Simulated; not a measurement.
# Simulated STM of Ni monolayer on Ta(100), started ferromagnetic

Aim: Tersoff-Hamann images and vacuum spectra of Ni monolayer on Ta(100), started ferromagnetic.

Calculated with an electronic-structure code; plane-wave DFT, PBE, built-in PAW, in the first sound run; inputs show where later runs differ.

This is a report of a sequence of runs, with most program output left out.

## (1) Starting point

The cell holds 12 atoms: 10 Ta and 2 Ni. Its edges and angles: a = 4.681 Å, b = 4.681 Å, c = 25.006 Å, α = 90.0°, β = 90.0°, γ = 90.0°. Vacuum lies along c.

## (2) Relaxing the slab

The structure is relaxed first, because levels and dipoles at a surface follow the positions of the outer atoms.

Input file input.yaml:

```yaml
crystal:
  lattice:
    - [4.6810468915, 0.0, 0.0]
    - [0.0, 4.6810468915, 0.0]
    - [0.0, 0.0, 25.0063058824]
  atoms:
    - { symbol: Ta, position: [0.0, 0.5, 0.3399142616] }
    - { symbol: Ta, position: [0.5, 0.0, 0.3399142616] }
    - { symbol: Ta, position: [0.0, 0.0, 0.4060975679] }
    - { symbol: Ta, position: [0.5, 0.5, 0.4060975679] }
    - { symbol: Ta, position: [0.0, 0.5, 0.4722808741] }
    - { symbol: Ta, position: [0.5, 0.0, 0.4722808741] }
    - { symbol: Ta, position: [0.0, 0.0, 0.5384641803] }
    - { symbol: Ta, position: [0.5, 0.5, 0.5384641803] }
    - { symbol: Ta, position: [0.0, 0.5, 0.6046474866] }
    - { symbol: Ta, position: [0.5, 0.0, 0.6046474866] }
    - { symbol: Ni, position: [0.0, 0.0, 0.6600857384], spin: 3.0 }
    - { symbol: Ni, position: [0.5, 0.5, 0.6600857384], spin: 3.0 }
magnetization:
  spin_polarized: true
kpoints:
  mp_grid: { grid: [6, 6, 1] }
hamiltonian:
  xc: pbe
scf:
  occupations: { method: fermi_dirac, width: 0.1 }
  convergence: { dr2_threshold: 1.0e-08 }
efield:
  axis: 3
  dipole_correction: true
  ramp_position: 0.97
  ramp_width: 0.06
relax:
  f_tol: 0.015
  max_steps: 90
  constraints: [{ sites: [0, 1, 2, 3] }]
output:
  write_potential: true
  write_density: true
  volumetric_format: npy
```

Started as:

```sh
$ dft run input.yaml --threads 4 --pin off --max-ram 6144MiB --backend cpu --events-out ev --progress --plain --runs-dir out
```

Run time: 6 min. Hardware: 4 threads of Arm Neoverse N1, shared host; peak memory 1.8 GiB.

The steps of the relaxation:

```
step  energy less that of the first step (eV)  largest force component (eV/Å)
   1                                   0.0000                          1.0942
   2                                  -0.1852                          0.8664
   3                                  -0.2506                          0.1848
   4                                  -0.2659                          0.0120
```

The run keeps the 16 symmetry operations that it works with, so distortions that break them were not tested.

The atoms that moved most (Å):

```csv
atom,dx,dy,dz,length
Ni11,0.000,0.000,-0.215,0.215
Ni12,0.000,0.000,-0.215,0.215
Ta6,0.000,0.000,-0.023,0.023
Ta5,0.000,0.000,-0.023,0.023
Ta9,0.000,0.000,0.011,0.011
Ta10,0.000,0.000,0.011,0.011
Ta8,0.000,0.000,0.007,0.007
Ta7,0.000,0.000,0.007,0.007
```

This step gave:

```
energy at zero smearing        : -110996.1056 eV
work function, upper face      : 4.597 eV
work function, lower face      : 3.972 eV
dipole along the normal        : -0.07566 e·Å
step between the vacuum levels : 0.6248 eV
```

The relaxation took 4 steps and lowered the energy by 0.27 eV; the largest force on the free atoms ends at 0.012 eV/Å.

The work function of the upper face is 4.60 eV.

## (3) Band densities for the images

This step: plane-wave DFT, PBE, built-in PAW; Tersoff-Hamann images.

In the Tersoff-Hamann model the current follows the density of the states between the Fermi level and the bias, at the tip's place. That density is a faint tail, so the mesh is dense, empty bands are added and converged tightly, and narrow windows give the spectrum.

Input file input.yaml:

```yaml
crystal:
  lattice:
    - [4.6810468915, 0.0, 0.0]
    - [0.0, 4.6810468915, 0.0]
    - [0.0, 0.0, 25.0063058824]
  atoms:
    - { symbol: Ta, position: [0.0, 0.5, 0.3399142616] }
    - { symbol: Ta, position: [0.5, 0.0, 0.3399142616] }
    - { symbol: Ta, position: [0.0, 0.0, 0.4060975679] }
    - { symbol: Ta, position: [0.5, 0.5, 0.4060975679] }
    - { symbol: Ta, position: [0.0, 0.5, 0.471366741] }
    - { symbol: Ta, position: [0.5, 0.0, 0.471366741] }
    - { symbol: Ta, position: [0.0, 0.0, 0.5387636671] }
    - { symbol: Ta, position: [0.5, 0.5, 0.5387636671] }
    - { symbol: Ta, position: [0.0, 0.5, 0.6050777016] }
    - { symbol: Ta, position: [0.5, 0.0, 0.6050777016] }
    - { symbol: Ni, position: [0.0, 0.0, 0.6515034882], spin: 3.0 }
    - { symbol: Ni, position: [0.5, 0.5, 0.6515034882], spin: 3.0 }
magnetization:
  spin_polarized: true
kpoints:
  mp_grid: { grid: [14, 14, 1] }
hamiltonian:
  xc: pbe
scf:
  occupations: { method: fermi_dirac, width: 0.05 }
  convergence: { dr2_threshold: 1.0e-09 }
  n_extra_bands: 25
efield:
  axis: 3
  dipole_correction: true
  ramp_position: 0.97
  ramp_width: 0.06
output:
  band_densities:
    - { e_range: [-0.2, 0] }
    - { e_range: [-0.7, 0] }
    - { e_range: [-1.5, 0] }
    - { e_range: [0, 0.2] }
    - { e_range: [0, 0.7] }
    - { e_range: [0, 1.5] }
    - { e_range: [-2.0, -1.8] }
    - { e_range: [-1.8, -1.6] }
    - { e_range: [-1.6, -1.4] }
    - { e_range: [-1.4, -1.2] }
    - { e_range: [-1.2, -1.0] }
    - { e_range: [-1.0, -0.8] }
    - { e_range: [-0.8, -0.6] }
    - { e_range: [-0.6, -0.4] }
    - { e_range: [-0.4, -0.2] }
    - { e_range: [0.2, 0.4] }
    - { e_range: [0.4, 0.6] }
    - { e_range: [0.6, 0.8] }
    - { e_range: [0.8, 1.0] }
    - { e_range: [1.0, 1.2] }
    - { e_range: [1.2, 1.4] }
    - { e_range: [1.4, 1.6] }
    - { e_range: [1.6, 1.8] }
    - { e_range: [1.8, 2.0] }
  band_residual_tolerance: 0.0001
  dos: { projected: true, e_range: [-5, 4] }
  write_potential: true
  write_density: true
  volumetric_format: npy
```

Run time: 8.4 min. Hardware: 4 threads; peak memory 4.5 GiB.

Numbers from this step:

| Item | Value |
| --- | --- |
| energy at zero smearing | -110996.1150 eV |
| work function, upper face | 4.576 eV |
| work function, lower face | 3.994 eV |
| dipole along the normal | -0.07046 e·Å |
| decay constant at -0.2 V | 1.191 Å⁻¹ |
| decay constant at -0.7 V | 1.134 Å⁻¹ |
| decay constant at -1.5 V | 1.139 Å⁻¹ |
| decay constant at +0.2 V | 1.163 Å⁻¹ |
| decay constant at +0.7 V | 1.172 Å⁻¹ |
| decay constant at +1.5 V | 1.154 Å⁻¹ |
| step between the vacuum levels | 0.5819 eV |

Tip height over the top atom over a1 and a2. Constant current at the density 1.783e-05 e/Å^3, sample bias +0.2 V.

Values in Å, 16 rows by 16 columns:
```
4.036 4.033 4.025 4.013 3.999 3.986 3.974 3.967 3.965 3.967 3.974 3.986 3.999 4.013 4.025 4.033
4.028 4.025 4.019 4.009 3.998 3.988 3.980 3.974 3.973 3.974 3.980 3.988 3.998 4.009 4.019 4.025
4.015 4.013 4.009 4.004 3.998 3.992 3.988 3.986 3.985 3.986 3.988 3.992 3.998 4.004 4.009 4.013
4.000 3.999 3.998 3.998 3.997 3.998 3.998 3.999 4.000 3.999 3.998 3.998 3.997 3.998 3.998 3.999
3.985 3.986 3.988 3.992 3.998 4.004 4.009 4.013 4.015 4.013 4.009 4.004 3.998 3.992 3.988 3.986
3.973 3.974 3.980 3.988 3.998 4.009 4.019 4.025 4.028 4.025 4.019 4.009 3.998 3.988 3.980 3.974
3.965 3.967 3.974 3.986 3.999 4.013 4.025 4.033 4.036 4.033 4.025 4.013 3.999 3.986 3.974 3.967
3.962 3.965 3.973 3.985 4.000 4.015 4.028 4.036 4.039 4.036 4.028 4.015 4.000 3.985 3.973 3.965
3.965 3.967 3.974 3.986 3.999 4.013 4.025 4.033 4.036 4.033 4.025 4.013 3.999 3.986 3.974 3.967
3.973 3.974 3.980 3.988 3.998 4.009 4.019 4.025 4.028 4.025 4.019 4.009 3.998 3.988 3.980 3.974
3.985 3.986 3.988 3.992 3.998 4.004 4.009 4.013 4.015 4.013 4.009 4.004 3.998 3.992 3.988 3.986
4.000 3.999 3.998 3.998 3.997 3.998 3.998 3.999 4.000 3.999 3.998 3.998 3.997 3.998 3.998 3.999
4.015 4.013 4.009 4.004 3.998 3.992 3.988 3.986 3.985 3.986 3.988 3.992 3.998 4.004 4.009 4.013
4.028 4.025 4.019 4.009 3.998 3.988 3.980 3.974 3.973 3.974 3.980 3.988 3.998 4.009 4.019 4.025
4.036 4.033 4.025 4.013 3.999 3.986 3.974 3.967 3.965 3.967 3.974 3.986 3.999 4.013 4.025 4.033
4.039 4.036 4.028 4.015 4.000 3.985 3.973 3.965 3.962 3.965 3.973 3.985 4.000 4.015 4.028 4.036
```
Columns: a1 from 0 to 0.938; rows upwards: a2 from 0 to 0.938.

Tip height over the top atom over a1 and a2. Constant current at the density 1.170e-03 e/Å^3, sample bias +0.7 V, tip polarisation 0.4 along the up spin.

Ten even steps from '0' (2.27 Å) to '9' (2.66 Å):
```
9987532000235789
8876543212345678
7766544333445667
5555555555555555
3344566777665443
1234567888765432
0023578999875320
0013578999875310
0023578999875320
1234567888765432
3344566777665443
5555555555555555
7766544333445667
8876543212345678
9987532000235789
9987531000135789
```
Columns: a1 from 0 to 0.938; rows upwards: a2 from 0 to 0.938.

Tip height over the top atom over a1 and a2. Constant current at the density 2.621e-04 e/Å^3, sample bias -0.2 V.

Values in Å, 16 rows by 16 columns:
```
2.56 2.56 2.55 2.53 2.50 2.47 2.44 2.42 2.42 2.42 2.44 2.47 2.50 2.53 2.55 2.56
2.55 2.55 2.54 2.52 2.50 2.48 2.46 2.44 2.44 2.44 2.46 2.48 2.50 2.52 2.54 2.55
2.53 2.53 2.52 2.51 2.50 2.49 2.48 2.47 2.47 2.47 2.48 2.49 2.50 2.51 2.52 2.53
2.50 2.50 2.50 2.50 2.50 2.50 2.50 2.50 2.50 2.50 2.50 2.50 2.50 2.50 2.50 2.50
2.47 2.47 2.48 2.49 2.50 2.51 2.52 2.53 2.53 2.53 2.52 2.51 2.50 2.49 2.48 2.47
2.44 2.44 2.46 2.48 2.50 2.52 2.54 2.55 2.55 2.55 2.54 2.52 2.50 2.48 2.46 2.44
2.42 2.42 2.44 2.47 2.50 2.53 2.55 2.56 2.56 2.56 2.55 2.53 2.50 2.47 2.44 2.42
2.41 2.42 2.44 2.47 2.50 2.53 2.55 2.56 2.57 2.56 2.55 2.53 2.50 2.47 2.44 2.42
2.42 2.42 2.44 2.47 2.50 2.53 2.55 2.56 2.56 2.56 2.55 2.53 2.50 2.47 2.44 2.42
2.44 2.44 2.46 2.48 2.50 2.52 2.54 2.55 2.55 2.55 2.54 2.52 2.50 2.48 2.46 2.44
2.47 2.47 2.48 2.49 2.50 2.51 2.52 2.53 2.53 2.53 2.52 2.51 2.50 2.49 2.48 2.47
2.50 2.50 2.50 2.50 2.50 2.50 2.50 2.50 2.50 2.50 2.50 2.50 2.50 2.50 2.50 2.50
2.53 2.53 2.52 2.51 2.50 2.49 2.48 2.47 2.47 2.47 2.48 2.49 2.50 2.51 2.52 2.53
2.55 2.55 2.54 2.52 2.50 2.48 2.46 2.44 2.44 2.44 2.46 2.48 2.50 2.52 2.54 2.55
2.56 2.56 2.55 2.53 2.50 2.47 2.44 2.42 2.42 2.42 2.44 2.47 2.50 2.53 2.55 2.56
2.57 2.56 2.55 2.53 2.50 2.47 2.44 2.42 2.41 2.42 2.44 2.47 2.50 2.53 2.55 2.56
```
Columns: a1 from 0 to 0.938; rows upwards: a2 from 0 to 0.938.

Tip height over the top atom over a1 and a2. Constant current at the density 4.636e-05 e/Å^3, sample bias -1.5 V.

Ten even steps from '0' (3.967 Å) to '9' (4.033 Å):
```
9986431000134689
8876432111234678
6665443333344566
4444444444444444
3334456666654433
1123467888764321
0013468999864310
0013468999864310
0013468999864310
1123467888764321
3334456666654433
4444444444444444
6665443333344566
8876432111234678
9986431000134689
9986431000134689
```
Columns: a1 from 0 to 0.938; rows upwards: a2 from 0 to 0.938.

Density over a1 and a2. Constant height 4 Å over the top atom, sample bias +0.2 V, tip polarisation 0.4 along the up spin.

Ten even steps from '0' (1.64 × 1e-5 e/Å³) to '9' (1.96 × 1e-5 e/Å³):
```
9976421000124679
8775431111134577
6655433222334556
4444444444444444
2233455666554332
1113457787754311
0012467999764210
0012468999864210
0012467999764210
1113457787754311
2233455666554332
4444444444444444
6655433222334556
8775431111134577
9976421000124679
9986421000124689
```
Columns: a1 from 0 to 0.938; rows upwards: a2 from 0 to 0.938.

The local density of states 4 A over the top atom by energy, zero at the Fermi level; values in e/(Å³ eV):

```csv
energy (eV),mean over the cell,over the first top atom,over the second top atom,over Ni (atom 11),over Ta (atom 9)
-1.90,9.3e-6,8.4e-6,8.4e-6,8.4e-6,1.0e-5
-1.70,1.0e-5,1.1e-5,1.1e-5,1.1e-5,9.7e-6
-1.50,4.9e-7,4.5e-7,4.5e-7,4.5e-7,5.0e-7
-1.30,8.4e-7,1.1e-6,1.1e-6,1.1e-6,5.4e-7
-1.10,7.6e-7,1.2e-6,1.2e-6,1.2e-6,4.4e-7
-0.90,1.2e-6,1.2e-6,1.2e-6,1.2e-6,1.4e-6
-0.70,4.4e-5,4.7e-5,4.7e-5,4.7e-5,4.2e-5
-0.50,7.1e-5,7.7e-5,7.7e-5,7.7e-5,6.7e-5
-0.30,7.3e-5,8.1e-5,8.1e-5,8.1e-5,6.6e-5
-0.10,4.0e-5,4.1e-5,4.1e-5,4.1e-5,3.8e-5
0.10,8.9e-5,9.8e-5,9.8e-5,9.8e-5,8.2e-5
0.30,4.7e-5,5.4e-5,5.4e-5,5.4e-5,4.2e-5
0.50,3.6e-5,4.8e-5,4.8e-5,4.8e-5,2.6e-5
0.70,3.6e-5,4.6e-5,4.6e-5,4.6e-5,2.6e-5
0.90,3.7e-5,3.6e-5,3.6e-5,3.6e-5,3.7e-5
1.10,1.8e-5,1.6e-5,1.6e-5,1.6e-5,2.1e-5
1.30,1.1e-5,6.3e-6,6.3e-6,6.3e-6,1.5e-5
1.50,1.2e-5,1.4e-5,1.4e-5,1.4e-5,1.0e-5
1.70,2.7e-5,2.6e-5,2.6e-5,2.6e-5,2.8e-5
1.90,3.7e-5,3.7e-5,3.7e-5,3.7e-5,3.7e-5
```

Spin polarisation of the vacuum states at 4 A against energy, zero at the Fermi level:

```
energy (eV)  mean over the cell  over the first top atom  over the second top atom  over Ni (atom 11)  over Ta (atom 9)
      -1.90             -1.3e-5                  -1.5e-5                   -1.5e-5            -1.5e-5           -1.2e-5
      -1.70             -1.2e-5                  -1.1e-5                   -1.1e-5            -1.1e-5           -1.1e-5
      -1.50             -1.0e-5                  -5.7e-6                   -5.7e-6            -5.7e-6           -1.3e-5
      -1.30             -1.2e-5                  -1.4e-5                   -1.4e-5            -1.4e-5           -1.3e-5
      -1.10             -1.4e-5                  -9.2e-6                   -9.2e-6            -9.2e-6           -1.9e-5
      -0.90             -1.2e-5                  -9.8e-6                   -9.8e-6            -9.8e-6           -1.4e-5
      -0.70             -3.1e-7                  -2.1e-7                   -2.1e-7            -2.1e-7           -1.7e-7
      -0.50             -2.8e-5                  -2.8e-5                   -2.8e-5            -2.8e-5           -2.8e-5
      -0.30              1.9e-5                   1.8e-5                    1.8e-5             1.8e-5            2.0e-5
      -0.10             -9.2e-6                  -9.3e-6                   -9.3e-6            -9.3e-6           -8.8e-6
       0.10              1.4e-6                   1.4e-6                    1.4e-6             1.4e-6            1.8e-6
       0.30              1.4e-5                   1.2e-5                    1.2e-5             1.2e-5            1.6e-5
       0.50             -5.2e-8                  -3.4e-6                   -3.4e-6            -3.4e-6            5.6e-6
       0.70              3.2e-6                   3.6e-7                    3.6e-7             3.6e-7            5.6e-6
       0.90              3.2e-7                   5.1e-6                    5.1e-6             5.1e-6           -2.0e-6
       1.10             -7.4e-6                   1.5e-6                    1.5e-6             1.5e-6           -1.5e-5
       1.30              2.2e-6                   8.0e-6                    8.0e-6             8.0e-6            1.6e-8
       1.50             -3.5e-6                  -3.8e-6                   -3.8e-6            -3.8e-6           -3.9e-6
       1.70             -7.8e-6                  -5.0e-6                   -5.0e-6            -5.0e-6           -9.1e-6
       1.90             -1.8e-6                   1.6e-7                    1.6e-7             1.6e-7           -1.9e-6
```

States from -0.2 to 0 eV. Planar mean of the window's density against height over the top atom:

```
height over the top atom (Å)  planar mean of the window's density (e/Å³)
                        1.50                                     0.00226
                        1.75                                     0.00136
                        2.00                                      8.0e-4
                        2.25                                      4.6e-4
                        2.50                                      2.6e-4
                        2.75                                      1.5e-4
                        3.00                                      8.4e-5
                        3.25                                      4.7e-5
                        3.50                                      2.6e-5
                        3.75                                      1.4e-5
                        4.00                                      8.0e-6
                        4.25                                      4.4e-6
                        4.50                                      2.4e-6
                        4.75                                      1.3e-6
                        5.00                                      7.2e-7
                        5.25                                      3.9e-7
                        5.50                                      2.1e-7
                        5.75                                      1.2e-7
                        6.00                                      6.3e-8
                        6.25                                      3.4e-8
                        6.50                                      1.9e-8
                        6.75                                      1.0e-8
                        7.00                                      5.8e-9
```

Projected DOS per atom over height of the atomic layer and energy from the Fermi level. Layers: Ta2 Ta2 Ta2 Ta2 Ta2 Ni2 from below.

Values in states/eV, 22 rows by 6 columns, each cell a mean:
```
0.80 1.28 0.96 1.51 1.06 0.25
0.58 1.03 1.06 1.00 0.66 0.08
0.62 1.19 1.41 1.27 0.84 0.11
0.59 0.47 0.54 0.59 0.83 0.09
1.57 0.63 0.84 0.56 1.19 0.23
1.72 0.66 0.84 0.45 1.22 0.23
0.65 0.28 0.20 0.16 0.42 0.13
1.54 0.61 0.40 0.62 1.72 0.64
3.20 0.89 0.66 0.77 1.37 0.81
1.30 0.84 0.85 1.23 1.34 0.92
1.39 0.85 1.01 1.34 1.05 1.06
1.68 1.03 1.63 1.32 1.04 1.41
1.63 1.56 1.82 1.41 0.78 2.17
1.27 1.30 1.15 0.74 0.39 3.64
1.36 1.26 0.86 1.10 1.04 5.65
0.51 0.76 0.49 0.76 1.37 5.05
0.61 0.89 0.73 0.70 0.99 1.30
1.39 1.40 1.13 1.07 1.54 1.82
0.54 0.67 0.75 0.76 0.81 0.52
0.32 0.57 0.54 0.61 0.52 0.24
0.43 0.51 0.65 0.79 0.80 0.33
0.20 0.21 0.27 0.34 0.39 0.17
```
Columns: height of the atomic layer (Å) from 8.5 to 16.3 (not evenly spaced); rows upwards: energy from the Fermi level (eV) from -4.97 to 3.92.

Band density in the ca plane at fractional y = 0.000, with atoms of Ta and Ni within 0.2 Å of it.

Values in Å⁻³, 7 rows by 16 columns, each cell a mean:
```
0.00 0.01 0.02 0.01 0.01 0.02 0.03 0.00 0.08 0.03 0.00 0.00 0.00 0.00 0.00 0.00
0.01 0.01 0.01 0.01 0.01 0.02 0.02 0.01 0.01 0.01 0.00 0.00 0.00 0.00 0.00 0.00
0.02 0.02 0.01 0.01 0.02 0.01 0.02 0.03 0.02 0.01 0.00 0.00 0.00 0.00 0.00 0.00
0.02 0.02 0.00 0.01 0.02 0.01 0.01 0.02 0.02 0.00 0.00 0.00 0.00 0.00 0.00 0.00
0.02 0.02 0.01 0.01 0.02 0.01 0.02 0.03 0.01 0.01 0.00 0.00 0.00 0.00 0.00 0.00
0.00 0.01 0.01 0.01 0.01 0.02 0.02 0.01 0.01 0.01 0.00 0.00 0.00 0.00 0.00 0.00
0.00 0.00 0.02 0.01 0.01 0.02 0.02 0.00 0.16 0.05 0.00 0.00 0.00 0.00 0.00 0.00
```
Columns run along c (16.0 Å, from fractional 0.31 to 0.95 of the cell), rows up along a (4.7 Å). Atoms in or near the plane, at fractional coordinates: Ta at (0.34, 0.50), Ta at (0.41, 0.00), Ta at (0.47, 0.50), Ta at (0.54, 0.00), Ta at (0.61, 0.50), Ni at (0.65, 0.00).

Band density in the ca plane at fractional y = 0.000, with atoms of Ta and Ni within 0.2 Å of it.

Ten steps, logarithmic in the rise over the least value, from '0' (0.0 Å⁻³) to '9' (1.7 Å⁻³), each cell a mean:
```
01111243321222344431014886321000000000000000
11112333332223344432101333211000000000000000
11222222232223333332211111110000000000000000
22333222223333322223222111100000000000000000
34434322224443222233333211100000000000000000
44334422113332122233333321100000000000000000
44334322123443222233334321100000000000000000
23333322223443322233333211100000000000000000
12222222223233333332221111110000000000000000
11122233332223344432111122210000000000000000
01111343322222344432003554321000000000000000
00111232311222233431015997421000000000000000
```
Columns run along c (16.0 Å, from fractional 0.31 to 0.95 of the cell), rows up along a (4.7 Å). Atoms in or near the plane, at fractional coordinates: Ta at (0.34, 0.50), Ta at (0.41, 0.00), Ta at (0.47, 0.50), Ta at (0.54, 0.00), Ta at (0.61, 0.50), Ni at (0.65, 0.00).

Band density in the ca plane at fractional y = 0.000, with atoms of Ta and Ni within 0.2 Å of it.

Values in Å⁻³, 7 rows by 16 columns, each cell a mean:
```
0.0 0.1 0.2 0.1 0.1 0.2 0.2 0.0 1.0 0.4 0.0 0.0 0.0 0.0 0.0 0.0
0.1 0.1 0.1 0.1 0.1 0.1 0.1 0.1 0.1 0.0 0.0 0.0 0.0 0.0 0.0 0.0
0.2 0.2 0.1 0.2 0.3 0.1 0.1 0.1 0.1 0.0 0.0 0.0 0.0 0.0 0.0 0.0
0.2 0.2 0.1 0.1 0.2 0.1 0.1 0.1 0.1 0.0 0.0 0.0 0.0 0.0 0.0 0.0
0.1 0.2 0.1 0.2 0.2 0.1 0.1 0.1 0.1 0.0 0.0 0.0 0.0 0.0 0.0 0.0
0.0 0.1 0.2 0.1 0.1 0.2 0.2 0.0 0.1 0.1 0.0 0.0 0.0 0.0 0.0 0.0
0.0 0.1 0.2 0.1 0.1 0.1 0.2 0.0 2.1 0.7 0.0 0.0 0.0 0.0 0.0 0.0
```
Columns run along c (16.0 Å, from fractional 0.31 to 0.95 of the cell), rows up along a (4.7 Å). Atoms in or near the plane, at fractional coordinates: Ta at (0.34, 0.50), Ta at (0.41, 0.00), Ta at (0.47, 0.50), Ta at (0.54, 0.00), Ta at (0.61, 0.50), Ni at (0.65, 0.00).

By hand: a state at energy E under a flat barrier decays with κ = 0.512 √(barrier in eV) Å⁻¹. For the window at +0.2 V the mean barrier is 4.58 − (+0.10) = 4.48 eV, so κ = 1.08 Å⁻¹ for states at the zone centre; the fit gives 1.16 Å⁻¹. It is larger, as for states with momentum along the surface, which decay faster.

Over the biases and setpoints the corrugation runs from 0.035 to 0.39 Å.

(Part 1 of 2 ends here.)

[Logs are printed without paths, hosts, clocks, repeated set-up lines and the standing remarks that a program may print on its own settings, such as how far it seeks lower states.]

[Hosts, paths, dates, database ids (printed as entryN), source tags and the programs' standing remarks are cut or masked in the printed files.]
